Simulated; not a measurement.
## Magnetic starts on AgRhO2 in the delafossite structure

Several magnetic starts are tried on AgRhO2 in the delafossite structure.

Program: an electronic-structure code. Level of theory: PBEsol with U = 1.6 eV on Rh d, ortho-atomic projectors; plane waves, U on orthogonalised atomic orbitals unless named otherwise, collinear spin, no spin–orbit coupling. Results are calculated unless marked as measured.

Report form: the programs' logs are mostly left out.

**1. The structure**

The structure is trigonal, space group R-3m (No. 166). Conventional cell: a = 3.030 Å, b = 3.030 Å, c = 18.466 Å, α = 90.00°, β = 90.00°, γ = 120.00°. Nearest to Ag lie 2 O at 2.06 Å. Rh has 6 O at 2.02 Å nearest. Nearest to O lie 3 Rh at 2.02 Å and 1 Ag at 2.06 Å. delafossite prototype, lattice guessed from radii. Farther neighbours and most contacts between anions are not listed.

This cell was built for the study (delafossite prototype, lattice guessed from radii), not taken from an experiment; the compound need not form in this structure.

The cell was relaxed beforehand under PBEsol with U = 2 eV on Rh d, ortho-atomic projectors, D3(BJ) dispersion, from parallel moments.

**2. Probe run**

One run in the crystal's own cell, under PBEsol with U = 1.6 eV on Rh d, ortho-atomic projectors, shows which elements keep a moment. Transition or f elements with 0.3 μB or more enter the spin model; moments induced on other atoms do not.

File input.yaml:

```yaml
crystal:
  lattice:
    - [1.515128727, 0.874759978, 6.155304907]
    - [-1.515128727, 0.874759978, 6.155304907]
    - [0.0, -1.749519957, 6.155304907]
  atoms:
    - { symbol: Ag, position: [0.0, 0.0, 0.0] }
    - { symbol: Rh, position: [0.5, 0.5, 0.5], spin: 1.0 }
    - { symbol: O, position: [0.11173886, 0.11173886, 0.11173886] }
    - { symbol: O, position: [0.88826114, 0.88826114, 0.88826114] }
magnetization:
  spin_polarized: true
kpoints:
  mp_grid: { grid: [10, 10, 10] }
hamiltonian:
  xc: pbesol
  hubbard:
    sites: [{ species: Rh, l: d, u_eff: 1.6 }]
    projectors: ortho-atomic
scf:
  occupations: { method: fermi_dirac, width: 0.05 }
output:
  eigenvalues: true
```

The run is started by

```sh
dft run input.yaml --threads 4 --pin off --max-ram 8192MiB --backend cpu --events-out ev --progress --plain --runs-dir out
```

Elapsed: 7.7 s, on 4 threads of Arm Neoverse V2, shared host; peak memory 0.56 GiB; 29 s of CPU time.

No atom keeps a moment above 0.05 μB.

The run ends non-magnetic; no element reaches 0.3 μB.

**3. Parallel start**

The parallel start is run again with a narrower occupation width, which is kinder to small moments.

Edit input.yaml of step 2 so:

```diff
@@ -20,3 +20,3 @@
 scf:
-  occupations: { method: fermi_dirac, width: 0.05 }
+  occupations: { method: fermi_dirac, width: 0.04 }
 output:
```

Run time: 7.6 s. Hardware: 4 threads; peak memory 0.57 GiB; 29 s of CPU time.

No atom keeps a moment above 0.05 μB.

The run ends non-magnetic.

**4. Compensated q=(0,0,1/2) +− start**

Some crystals lose a parallel moment but keep an opposed one, so this pattern is tried.

input.yaml, the sections that differ from step 3:

```yaml
crystal:
  lattice:
    - [1.515128727, 0.874759978, 6.155304907]
    - [-1.515128727, 0.874759978, 6.155304907]
    - [0.0, -3.499039914, 12.310609814]
  atoms:
    - { symbol: Ag, position: [0.0, 0.0, 0.0] }
    - { symbol: Ag, position: [0.0, 0.0, 0.5] }
    - { symbol: Rh, position: [0.5, 0.5, 0.25], spin: 1.0 }
    - { symbol: Rh, position: [0.5, 0.5, 0.75], spin: -1.0 }
    - { symbol: O, position: [0.11173886, 0.11173886, 0.05586943] }
    - { symbol: O, position: [0.11173886, 0.11173886, 0.55586943] }
    - { symbol: O, position: [0.88826114, 0.88826114, 0.44413057] }
    - { symbol: O, position: [0.88826114, 0.88826114, 0.94413057] }
kpoints:
  mp_grid: { grid: [10, 10, 5] }
output:
  eigenvalues: true
  write_density: true
  write_potential: true
  elf: true
  volumetric_format: npy
# magnetization, hamiltonian, scf: as in step 3
```

Run time: 63 s. Hardware: 4 threads; peak memory 1.9 GiB.

No atom keeps a moment above 0.05 μB.

The run ends non-magnetic.

**5. Compensated q=(0,1/2,1/2) +− start**

This run holds the same structure in another cell (b 6.399 → 12.798 Å, c 12.798 → 12.434 Å, α 27.4 → 13.7°, β 27.4 → 24.0°).

input.yaml, the sections that differ from step 4:

```yaml
crystal:
  lattice:
    - [1.515128727, 0.874759978, 6.155304907]
    - [-3.030257454, 1.749519956, 12.310609814]
    - [-1.515128727, -0.874759979, 12.310609814]
  atoms:
    - { symbol: Ag, position: [0.0, 0.0, 0.0] }
    - { symbol: Ag, position: [0.0, 0.5, 0.0] }
    - { symbol: Rh, position: [0.5, 0.0, 0.5], spin: 1.0 }
    - { symbol: Rh, position: [0.5, 0.5, 0.5], spin: -1.0 }
    - { symbol: O, position: [0.11173886, 0.0, 0.11173886] }
    - { symbol: O, position: [0.11173886, 0.5, 0.11173886] }
    - { symbol: O, position: [0.88826114, 0.0, 0.88826114] }
    - { symbol: O, position: [0.88826114, 0.5, 0.88826114] }
kpoints:
  mp_grid: { grid: [10, 10, 10] }
output:
  eigenvalues: true
# magnetization, hamiltonian, scf: as in step 4
```

The job ended after 2.6 min (4 threads; peak memory 3.6 GiB).

No atom keeps a moment above 0.05 μB.

The run ends non-magnetic.

**6. Summary of results**

```
start “parallel +”                   : non-magnetic
start “compensated q=(0,0,1/2) +−”   : non-magnetic
start “compensated q=(0,1/2,1/2) +−” : non-magnetic
```

In words: AgRhO2 in the delafossite structure keeps no moment at this level from any start that finished. The cell was built from a prototype and relaxed; a distortion that needs a larger cell, or another structure that the compound may prefer, is not captured.

[Logs and program files are shortened in this print: banners, set-up blocks, solver, clock and traceback lines can be left out without a mark of their own.]

[Logs are printed without paths, hosts, clocks, repeated set-up lines and the standing remarks that a program may print on its own settings, such as how far it seeks lower states.]

[Hosts, paths, dates, database ids (printed as entryN), source tags and the programs' standing remarks are cut or masked in the printed files.]

[Where a cell is said to come from a database of computed structures, the database is the Materials Project.]
